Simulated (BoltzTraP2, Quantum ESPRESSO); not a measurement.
## HfO2 (invented, started as CdI2): deformation potentials from strained cells

Aim: how do the band edges of HfO2 (invented, started as CdI2) move and split under small strains? The cell was relaxed beforehand at this level; its volume lies 9.5 % over that of the starting entry.

Program: Quantum ESPRESSO 7.5. Level of theory: DFT PBEsol, scalar-relativistic, plane waves, PseudoDojo norm-conserving pseudopotentials. Results are calculated unless marked as measured.

## (1) The structure

The structure is trigonal, space group P-3m1 (No. 164). The conventional cell has a = 3.207 Å, b = 3.207 Å, c = 5.057 Å, α = 90.00°, β = 90.00°, γ = 120.00°. Nearest to Hf lie 6 O at 2.08 Å. O has 3 Hf at 2.08 Å nearest. Farther neighbours and most contacts between anions are not listed.

## (2) Ground state

The self-consistent density of the unstrained cell, on which its band runs build.

Input file scf.in:

```
 &control
    calculation='scf',
    prefix='x',
    outdir='./tmp',
    pseudo_dir='./pseudo',
    tprnfor=.true.,
    tstress=.true.,
 /
 &system
    ibrav=0,
    nat=3,
    ntyp=2,
    ecutwfc=84.0,
    occupations='fixed',
    nbnd=14,
 /
 &electrons
    conv_thr=1.0d-12,
    mixing_beta=0.7,
    electron_maxstep=100,
 /
ATOMIC_SPECIES
 Hf    178.4900  Hf.upf
 O      15.9990  O.upf
CELL_PARAMETERS angstrom
     3.206858573    0.000000000    0.000000000
    -1.603429287    2.777220991    0.000000000
     0.000000000    0.000000000    5.057437858
ATOMIC_POSITIONS crystal
 Hf     0.000000000   0.000000000   0.000000000
 O      0.333333333   0.666666667   0.189379221
 O      0.666666667   0.333333333   0.810620779
K_POINTS automatic
 9 9 4 0 0 0
```

On the command line:

```bash
> OMP_NUM_THREADS=1 mpirun -n 4 pw.x -nk 4 -in scf.in > scf.out
```

What it wrote:

```text
Program PWSCF v.7.5

     This program is part of the open-source Quantum ESPRESSO suite
     for quantum simulation of materials; please cite
         "P. Giannozzi et al., J. Phys.:Condens. Matter 21 395502 (2009);
         "P. Giannozzi et al., J. Phys.:Condens. Matter 29 465901 (2017);
         "P. Giannozzi et al., J. Chem. Phys. 152 154105 (2020);
     in publications or presentations arising from this work. More details at

     Message from routine setup:
[...]
Total force =     0.000026     Total SCF correction =     0.000001

     Computing stress (Cartesian axis) and pressure

          total   stress  (Ry/bohr**3)                   (kbar)     P=        2.58
[...]
0.00000000   0.00002483  -0.00000000            0.00        3.65       -0.00
   0.00000000   0.00000000   0.00000290            0.00        0.00        0.43

     Writing all to output data dir ./tmp/x.save/ :
     XML data file, charge density, pseudopotentials, collected wavefunctions

   JOB DONE.
[key lines of the parts left out:]
!    total energy              =    -179.11572245 Ry
convergence has been achieved in  14 iterations
```

Wall time 13 s (4 MPI ranks of Arm Neoverse V2, shared host); peak memory 0.08 GiB; 53 s of CPU time.

A gap read on the k-mesh alone can miss the band edges.

Numbers from this step:

* free energy: -2436.9936 eV
* energy per atom: -812.3312 eV
* volume per atom: 15.01 Å³
* pressure: 0.2577 GPa
* gap on the ground-state mesh: 4.885 eV

At this level the gap is 4.88 eV on the k-mesh of the self-consistent run, which can miss the band edges.

## (3) Effective masses

The curvature is taken from levels at small steps around each extremum, in 13 directions and at two step lengths.

Input file bands.in:

```
 &control
  verbosity = 'high'
    calculation='bands',
    prefix='x',
    outdir='./tmp',
    pseudo_dir='./pseudo',
 /
 &system
  nbnd = 21
    ibrav=0,
    nat=3,
    ntyp=2,
    ecutwfc=84.0,
    occupations='fixed',
 /
 &electrons
  diago_full_acc = .true.
  diago_thr_init = 1.0d-9
    conv_thr=1.0d-12,
    mixing_beta=0.7,
    electron_maxstep=100,
 /
ATOMIC_SPECIES
 Hf    178.4900  Hf.upf
 O      15.9990  O.upf
CELL_PARAMETERS angstrom
     3.206858573    0.000000000    0.000000000
    -1.603429287    2.777220991    0.000000000
     0.000000000    0.000000000    5.057437858
ATOMIC_POSITIONS crystal
 Hf     0.000000000   0.000000000   0.000000000
 O      0.333333333   0.666666667   0.189379221
 O      0.666666667   0.333333333   0.810620779
K_POINTS crystal
 159
   0.000000000 -0.500000000  0.000000000 1
   0.020415496 -0.510207748  0.000000000 1
   0.000000000 -0.482319662  0.000000000 1
   0.000000000 -0.500000000  0.032196649 1
   0.014435935 -0.494716081  0.000000000 1
   0.014435935 -0.519719855  0.000000000 1
   0.014435935 -0.507217968  0.022766469 1
   0.014435935 -0.507217968 -0.022766469 1
      [... 151 more points cut here ...]
```

On the command line:

```bash
> OMP_NUM_THREADS=1 mpirun -n 4 pw.x -nk 4 -in bands.in > bands.out
```

What it wrote:

```text
[banner, memory and clock lines left out]
Program PWSCF v.7.5

     Atomic positions and unit cell read from directory:
     ./tmp/x.save/

     Message from routine setup:
     using ibrav=0 with symmetry is DISCOURAGED, use correct ibrav instead

     G-vector sticks info

     bravais-lattice index     =            0
     lattice parameter (alat)  =       6.0601  a.u.
     unit-cell volume          =     303.9607 (a.u.)^3
     number of atoms/cell      =            3
     number of atomic types    =            2
     number of electrons       =        24.00
[...]
16.4920  17.2689  18.9410  20.6885  21.4607

          k = 0.0000-0.5569 0.0000 (  3940 PWs)   bands (ev):

[...]
16.5871  17.2358  18.9447  20.6757  21.4524

          k = 0.0000-0.5774 0.0204 (  3952 PWs)   bands (ev):

[...]
16.5241  17.2384  18.8880  20.7021  21.4260

     [... levels at further points cut ...]
          k = 0.1683 0.2270-0.0236 (  3951 PWs)   bands (ev):

   -54.0041 -22.9015 -22.8345 -22.5597 -10.3896  -9.6565   2.5309   2.7211
     2.8868   4.1173   4.8134   5.9047  11.3182  11.7085  12.5515  14.1732
    15.7565  17.0412  19.2849  20.1408  22.2024

     XML data file, pseudopotentials, collected wavefunctions
```

The job ended after 23 s (4 MPI ranks; peak memory 0.09 GiB; 91 s of CPU time).

Numbers from this step:

| Property | Result |
| --- | --- |
| gap | 4.817 eV |
| least direct gap at the extrema | 5.479 eV |

Principal masses from central differences at 0.008 and 0.03 1/Å; none where several bands meet, where no mass tensor could be fitted or where the gap at the point is too small for a parabola; 0.04 and 0.08 1/Å away from Γ, where the plane-wave count jumps with k. Band extrema:

```tsv
band	point	k1	k2	k3	valleys in the zone	degeneracy	E - E_VBM (eV)	direct gap there (eV)	m1 (m_e)	m2 (m_e)	m3 (m_e)	DOS mass of one valley (m_e)	conductivity mass (m_e)	non-parabolicity (1/eV)
conduction	M	0	-0.5	0	3	1	4.817	5.479	1.06	1.86	5.23	2.17	1.79	-
conduction	K	0.3333	0.3333	0	2	1	4.88	5.511	1.34	1.34	1.37	1.35	1.35	-
valence	Γ-K 0.43	0.1447	0.1446	0	6	1	0	5.512	1.4	2.34	5.3	2.59	2.25	-
```

The refined gap is 4.817 eV, 68 meV under the value on the ground-state mesh, which misses an extremum. Spin–orbit coupling is left out, and with these heavy atoms it can move the edges and change the masses.

## (4) Ground state of the strained cell: uniform, +1 %

Uniform scaling of the cell gives the volume potentials and the stiffness against it.

The cell differs from the one that the last finished run ended in (a 3.207 → 3.239 Å, b 3.207 → 3.239 Å, c 5.057 → 5.108 Å).

Input file relax.in:

```
 &control
    calculation='relax',
    prefix='x',
    outdir='./tmp',
    pseudo_dir='./pseudo',
    tprnfor=.true.,
    tstress=.true.,
    forc_conv_thr=2.0d-05,
    etot_conv_thr=1.0d-07,
    nstep=40,
 /
 &system
    ibrav=0,
    nat=3,
    ntyp=2,
    ecutwfc=84.0,
    occupations='fixed',
    nbnd=14,
 /
 &electrons
    conv_thr=1.0d-10,
    mixing_beta=0.7,
    electron_maxstep=100,
 /
 &ions
 /
ATOMIC_SPECIES
 Hf    178.4900  Hf.upf
 O      15.9990  O.upf
CELL_PARAMETERS angstrom
     3.238927159    0.000000000    0.000000000
    -1.619463580    2.804993201    0.000000000
     0.000000000    0.000000000    5.108012237
ATOMIC_POSITIONS crystal
 Hf     0.000000000   0.000000000   0.000000000
 O      0.333333333   0.666666667   0.189379221
 O      0.666666667   0.333333333   0.810620779
K_POINTS automatic
 6 6 4 0 0 0
```

On the command line:

```bash
> OMP_NUM_THREADS=1 mpirun -n 4 pw.x -nk 4 -in relax.in > relax.out
```

What it wrote:

```text
[banner, memory and clock lines left out]
Program PWSCF v.7.5

     Message from routine setup:
     using ibrav=0 with symmetry is DISCOURAGED, use correct ibrav instead

     G-vector sticks info

     bravais-lattice index     =            0
     lattice parameter (alat)  =       6.1207  a.u.
     unit-cell volume          =     313.1710 (a.u.)^3
     number of atoms/cell      =            3
     number of atomic types    =            2
     number of electrons       =        24.00
[...]
bfgs converged in   5 scf cycles and   4 bfgs steps
     (criteria: energy <  1.0E-07 Ry, force <  2.0E-05 Ry/Bohr)

     End of BFGS Geometry Optimization

     Final energy             =    -179.1150109621 Ry

     File ./tmp/x.bfgs deleted, as requested
Begin final coordinates

ATOMIC_POSITIONS (crystal)
[...]
O                0.3333333330        0.6666666670        0.1845575222
O                0.6666666670        0.3333333330        0.8154424778
End final coordinates

     XML data file, charge density, pseudopotentials, collected wavefunctions
[key lines of the parts left out:]
!    total energy              =    -179.11501096 Ry
convergence has been achieved in   4 iterations
```

It took 21 s on 4 MPI ranks; peak memory 0.18 GiB.

Step by step:

```tsv
step	energy less that of the first step (eV)	largest force (eV/Å)
1	0.0000	0.4239
2	-0.0061	0.2752
3	-0.0098	0.1097
4	-0.0105	0.0010
5	-0.0105	0.0000
```

The atoms that moved most (Å):

```tsv
atom	dx	dy	dz	length
O2	0.000	0.000	-0.025	0.025
O3	0.000	0.000	0.025	0.025
```

Final coordinates:

```xyz
3
Lattice="3.2389 0.0000 0.0000 -1.6195 2.8050 0.0000 0.0000 0.0000 5.1080" Properties=species:S:1:pos:R:3 pbc="T T T"
Hf    0.0000    0.0000    0.0000
O     0.0000    1.8700    0.9427
O     1.6195    0.9350    4.1653
```

The relaxation ends 3.5 meV an atom lower, with a largest force of 2.0e-5 eV/Å.

## (5) Strained cell: uniform, +1 %

The levels at the band extrema in this cell.

Input file bands.in:

```
 &control
  verbosity = 'high'
    calculation='bands',
    prefix='x',
    outdir='./tmp',
    pseudo_dir='./pseudo',
 /
 &system
  nbnd = 18
    ibrav=0,
    nat=3,
    ntyp=2,
    ecutwfc=84.0,
    occupations='fixed',
 /
 &electrons
  diago_full_acc = .true.
  diago_thr_init = 1.0d-9
    conv_thr=1.0d-10,
    mixing_beta=0.7,
    electron_maxstep=100,
 /
 ATOMIC_SPECIES
 Hf    178.4900  Hf.upf
 O      15.9990  O.upf
CELL_PARAMETERS angstrom
     3.238927159    0.000000000    0.000000000
    -1.619463580    2.804993201    0.000000000
     0.000000000    0.000000000    5.108012237
ATOMIC_POSITIONS crystal
 Hf     0.000000000   0.000000000   0.000000000
 O      0.333333333   0.666666667   0.184557522
 O      0.666666667   0.333333333   0.815442478
K_POINTS crystal
 7
   0.500000000  0.500000000  0.000000000 1
   0.000000000  0.500000000  0.000000000 1
   0.500000000  0.000000000  0.000000000 1
   0.333333333  0.333333333  0.000000000 1
  -0.289320185  0.144643583 -0.000017316 1
  -0.144676601 -0.144643583 -0.000017316 1
  -0.144676601  0.289320185  0.000017316 1
```

On the command line:

```bash
> OMP_NUM_THREADS=1 mpirun -n 4 pw.x -nk 4 -in bands.in > bands.out
```

What it wrote:

```text
[banner, memory and clock lines left out]
Program PWSCF v.7.5

     Atomic positions and unit cell read from directory:
     ./tmp/x.save/

     Message from routine setup:
     using ibrav=0 with symmetry is DISCOURAGED, use correct ibrav instead

     G-vector sticks info

     bravais-lattice index     =            0
     lattice parameter (alat)  =       6.1207  a.u.
     unit-cell volume          =     313.1710 (a.u.)^3
     number of atoms/cell      =            3
     number of atomic types    =            2
     number of electrons       =        24.00
[...]
-54.4186 -23.7227 -23.1516 -23.0379 -10.7552  -9.4775   1.1724   2.9583
[...]
16.0099  16.7106

          k = 0.5000 0.2887 0.0000 (  4068 PWs)   bands (ev):

[...]
16.0099  16.7106

          k = 0.3333 0.5774 0.0000 (  4071 PWs)   bands (ev):

[...]
15.6280  18.9328

     [... levels at further points cut ...]
          k =-0.1447 0.2505 0.0000 (  4065 PWs)   bands (ev):

   -54.4373 -23.2993 -23.2494 -22.9864 -10.6663  -9.9745   2.2888   2.4152
     2.5729   3.8472   4.4427   5.5939  11.0739  11.1645  12.0702  13.8591
    15.2167  16.5887

     XML data file, pseudopotentials, collected wavefunctions
```

The job ended after 1.8 s (4 MPI ranks; peak memory 0.18 GiB; 6.7 s of CPU time).

From the highest filled level of the list; bands 1 to 12 are filled. Levels at the listed points:

```tsv
k1	k2	k3	band 10 (eV)	band 11 (eV)	band 12 (eV)	band 13 (eV)	band 14 (eV)	band 15 (eV)
0.5	0.5	0	-1.402	-1.095	-0.6084	4.822	5.834	7.131
0	0.5	0	-1.402	-1.095	-0.6084	4.822	5.834	7.131
0.5	0	0	-1.402	-1.095	-0.6084	4.822	5.834	7.131
0.3333	0.3333	0	-1.198	-1.198	-0.6324	4.741	6.391	6.391
-0.2893	0.1446	0	-1.747	-1.151	0	5.48	5.571	6.476
-0.1447	-0.1446	0	-1.747	-1.151	0	5.48	5.571	6.476
-0.1447	0.2893	0	-1.747	-1.151	0	5.48	5.571	6.476
```

## (6) Ground state of the strained cell: uniform, -1 %

The opposite sign, so that central differences cancel the even orders.

The cell differs from the one that the last finished run ended in (a 3.239 → 3.175 Å, b 3.239 → 3.175 Å, c 5.108 → 5.007 Å).

relax.in: that of step 4 with these lines changed.

```diff
@@ -30,5 +30,5 @@
 CELL_PARAMETERS angstrom
-     3.238927159    0.000000000    0.000000000
-    -1.619463580    2.804993201    0.000000000
-     0.000000000    0.000000000    5.108012237
+     3.174789988    0.000000000    0.000000000
+    -1.587394994    2.749448781    0.000000000
+     0.000000000    0.000000000    5.006863479
 ATOMIC_POSITIONS crystal
```

On the command line:

```bash
> OMP_NUM_THREADS=1 mpirun -n 4 pw.x -nk 4 -in relax.in > relax.out
```

What it wrote:

```text
[banner, memory and clock lines left out]
Program PWSCF v.7.5

     Message from routine setup:
     using ibrav=0 with symmetry is DISCOURAGED, use correct ibrav instead

     G-vector sticks info

     bravais-lattice index     =            0
     lattice parameter (alat)  =       5.9995  a.u.
     unit-cell volume          =     294.9327 (a.u.)^3
     number of atoms/cell      =            3
     number of atomic types    =            2
     number of electrons       =        24.00
[...]
bfgs converged in   5 scf cycles and   4 bfgs steps
     (criteria: energy <  1.0E-07 Ry, force <  2.0E-05 Ry/Bohr)

     End of BFGS Geometry Optimization

     Final energy             =    -179.1146106043 Ry

     File ./tmp/x.bfgs deleted, as requested
Begin final coordinates

ATOMIC_POSITIONS (crystal)
[...]
O                0.3333333330        0.6666666670        0.1943172440
O                0.6666666670        0.3333333330        0.8056827560
End final coordinates

     XML data file, charge density, pseudopotentials, collected wavefunctions
[key lines of the parts left out:]
!    total energy              =    -179.11461060 Ry
convergence has been achieved in   4 iterations
```

Wall time 20 s (4 MPI ranks); peak memory 0.18 GiB; 80 s of CPU time.

Relaxation path:

```tsv
step	energy less that of the first step (eV)	largest force (eV/Å)
1	0.0000	0.4680
2	-0.0072	0.2843
3	-0.0111	0.0845
4	-0.0115	0.0007
5	-0.0115	0.0004
```

The atoms that moved most (Å):

```tsv
atom	dx	dy	dz	length
O3	0.000	0.000	-0.025	0.025
O2	0.000	0.000	0.025	0.025
```

Final coordinates:

```
CELL_PARAMETERS angstrom
3.17479 0.00000 0.00000
-1.58739 2.74945 0.00000
0.00000 0.00000 5.00686
ATOMIC_POSITIONS crystal
Hf 0.00000 0.00000 0.00000
O 0.33333 0.66667 0.19432
O 0.66667 0.33333 0.80568
```

The relaxation ends 3.8 meV an atom lower, with a largest force of 4.3e-4 eV/Å.

## (7) Strained cell: uniform, -1 %

bands.in: that of step 5 with these lines changed.

```diff
@@ -26,9 +26,9 @@
 CELL_PARAMETERS angstrom
-     3.238927159    0.000000000    0.000000000
-    -1.619463580    2.804993201    0.000000000
-     0.000000000    0.000000000    5.108012237
+     3.174789988    0.000000000    0.000000000
+    -1.587394994    2.749448781    0.000000000
+     0.000000000    0.000000000    5.006863479
 ATOMIC_POSITIONS crystal
  Hf     0.000000000   0.000000000   0.000000000
- O      0.333333333   0.666666667   0.184557522
- O      0.666666667   0.333333333   0.815442478
+ O      0.333333333   0.666666667   0.194317244
+ O      0.666666667   0.333333333   0.805682756
 K_POINTS crystal
```

On the command line:

```bash
> OMP_NUM_THREADS=1 mpirun -n 4 pw.x -nk 4 -in bands.in > bands.out
```

What it wrote:

```text
[banner, memory and clock lines left out]
Program PWSCF v.7.5

     Atomic positions and unit cell read from directory:
     ./tmp/x.save/

     Message from routine setup:
     using ibrav=0 with symmetry is DISCOURAGED, use correct ibrav instead

     G-vector sticks info

     bravais-lattice index     =            0
     lattice parameter (alat)  =       5.9995  a.u.
     unit-cell volume          =     294.9327 (a.u.)^3
     number of atoms/cell      =            3
     number of atomic types    =            2
     number of electrons       =        24.00
[...]
-53.5315 -23.0142 -22.2799 -22.1977 -10.2133  -8.7547   1.7358   3.5440
[...]
17.0213  17.7803

          k = 0.5000 0.2887 0.0000 (  3832 PWs)   bands (ev):

[...]
17.0213  17.7803

          k = 0.3333 0.5774 0.0000 (  3849 PWs)   bands (ev):

[...]
16.7795  20.2246

     [... levels at further points cut ...]
          k =-0.1447 0.2505 0.0000 (  3835 PWs)   bands (ev):

   -53.5560 -22.5126 -22.4051 -22.1357 -10.0188  -9.3671   2.9339   3.0681
     3.1464   4.4083   5.0829   6.2455  11.7839  12.0552  13.1212  14.6435
    16.2091  17.5429

     XML data file, pseudopotentials, collected wavefunctions
```

It took 1.7 s on 4 MPI ranks; peak memory 0.18 GiB.

From the highest filled level of the list; bands 1 to 12 are filled. Levels at the listed points:

```tsv
k1	k2	k3	band 10 (eV)	band 11 (eV)	band 12 (eV)	band 13 (eV)	band 14 (eV)	band 15 (eV)
0.5	0.5	0	-1.576	-0.9853	-0.7156	4.794	6.294	7.567
0	0.5	0	-1.576	-0.9853	-0.7156	4.794	6.294	7.567
0.5	0	0	-1.576	-0.9853	-0.7156	4.794	6.294	7.567
0.3333	0.3333	0	-1.316	-1.316	-0.6236	5.025	6.566	6.566
-0.2893	0.1446	0	-1.837	-1.163	0	5.538	5.81	6.876
-0.1447	-0.1446	0	-1.837	-1.163	0	5.538	5.81	6.876
-0.1447	0.2893	0	-1.837	-1.163	0	5.538	5.81	6.876
```

## (8) Ground state of the strained cell: along z, +1 %

A stretch along z gives the potentials and stresses for that axis.

The cell differs from the one that the last finished run ended in (a 3.175 → 3.207 Å, b 3.175 → 3.207 Å, c 5.007 → 5.108 Å).

relax.in: that of step 6 with these lines changed.

```diff
@@ -30,5 +30,5 @@
 CELL_PARAMETERS angstrom
-     3.174789988    0.000000000    0.000000000
-    -1.587394994    2.749448781    0.000000000
-     0.000000000    0.000000000    5.006863479
+     3.206858573    0.000000000    0.000000000
+    -1.603429287    2.777220991    0.000000000
+     0.000000000    0.000000000    5.108012237
 ATOMIC_POSITIONS crystal
```

On the command line:

```bash
> OMP_NUM_THREADS=1 mpirun -n 4 pw.x -nk 4 -in relax.in > relax.out
```

What it wrote:

```text
[banner, memory and clock lines left out]
Program PWSCF v.7.5

     Message from routine setup:
     using ibrav=0 with symmetry is DISCOURAGED, use correct ibrav instead

     G-vector sticks info

     bravais-lattice index     =            0
     lattice parameter (alat)  =       6.0601  a.u.
     unit-cell volume          =     307.0003 (a.u.)^3
     number of atoms/cell      =            3
     number of atomic types    =            2
     number of electrons       =        24.00
[...]
bfgs converged in   5 scf cycles and   4 bfgs steps
     (criteria: energy <  1.0E-07 Ry, force <  2.0E-05 Ry/Bohr)

     End of BFGS Geometry Optimization

     Final energy             =    -179.1157027242 Ry

     File ./tmp/x.bfgs deleted, as requested
Begin final coordinates

ATOMIC_POSITIONS (crystal)
[...]
O                0.3333333330        0.6666666670        0.1875159954
O                0.6666666670        0.3333333330        0.8124840046
End final coordinates

     XML data file, charge density, pseudopotentials, collected wavefunctions
[key lines of the parts left out:]
!    total energy              =    -179.11570272 Ry
convergence has been achieved in   4 iterations
```

It took 20 s on 4 MPI ranks; peak memory 0.18 GiB.

Relaxation path:

```tsv
step	energy less that of the first step (eV)	largest force (eV/Å)
1	0.0000	0.1705
2	-0.0010	0.1079
3	-0.0015	0.0386
4	-0.0016	0.0002
5	-0.0016	0.0001
```

Final coordinates:

```
Hf O
1.0
     3.20686    0.00000    0.00000
    -1.60343    2.77722    0.00000
     0.00000    0.00000    5.10801
Hf O
1 2
Direct
  0.00000 0.00000 0.00000
  0.33333 0.66667 0.18752
  0.66667 0.33333 0.81248
```

The relaxation ends 0.5 meV an atom lower, with a largest force of 1.4e-4 eV/Å.

(Part 1 of 2 ends here.)

[Launcher and loader lines and one remark on files are left out of these logs.]

[Logs are printed without paths, hosts, clocks, repeated set-up lines and the standing remarks that a program may print on its own settings, such as how far it seeks lower states.]

[Hosts, paths, dates, database ids (printed as entryN), source tags and the programs' standing remarks are cut or masked in the printed files.]
